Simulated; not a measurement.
Computed results, one entry a study. Some values are withheld and marked by numbers in brackets.

**How Y(0001) screens a field**

The cell holds 7 atoms: 7 Y. Its edges and angles: a = 3.650 Å, b = 3.650 Å, c = 35.202 Å, α = 90.0°, β = 90.0°, γ = 60.0°. Vacuum lies along c.

```xyz
7
Lattice="3.6500 0.0000 0.0000 1.8250 3.1610 0.0000 0.0000 0.0000 35.2024" Properties=species:S:1:pos:R:3
Y     0.0000    0.0000    9.0000
Y     3.6500    2.1073   11.8671
Y     0.0000    0.0000   14.7341
Y     3.6500    2.1073   17.6012
Y     0.0000    0.0000   20.4683
Y     3.6500    2.1073   23.3354
Y     0.0000    0.0000   26.2024
```

```yaml
method: plane-wave DFT, r2SCAN, built-in PAW (and 1 further level or step)
program: unnamed code
settings_of_one_run: cutoff 500 eV, 18×18×1 k-mesh, smearing width 0.1 eV, metal Y, face 0001, 7 layers
cost: 10 runs, 11 min in all on 4 threads of Intel Xeon Platinum 8259CL at 2.50GHz (Skylake/Cascade Lake), shared host (the runs of this entry)
notes: The program’s warnings: xc potential rough in thin density. The atoms are held at bulk positions with the tabulated experimental lattice constant.
work_function: 3.43 eV
image_plane_upper_face: [1]
induced_electrons_on_the_upper_face_over_eps_0e: -0.999
equivalent_conductor_thickness_p_eps_0ae: 22.9 Å
inner_field_over_outer_field: 4.8e-4
```

**Question.** What are the withheld values?

[1] image plane, upper face (Y(0001)): 2.80 Å. The induced charge has its centre 2.80 Å outside the outermost atoms; this is the plane from which a capacitor's gap or an image potential counts.

[Logs are printed without paths, hosts, clocks, repeated set-up lines and the standing remarks that a program may print on its own settings, such as how far it seeks lower states.]

[Hosts, paths, dates, database ids (printed as entryN), source tags and the programs' standing remarks are cut or masked in the printed files.]

[Maps of the electrostatic potential energy from the program leave out the sawtooth potential of an applied field or a dipole correction, so their vacuum need not be flat; planar profiles and work functions include it.]
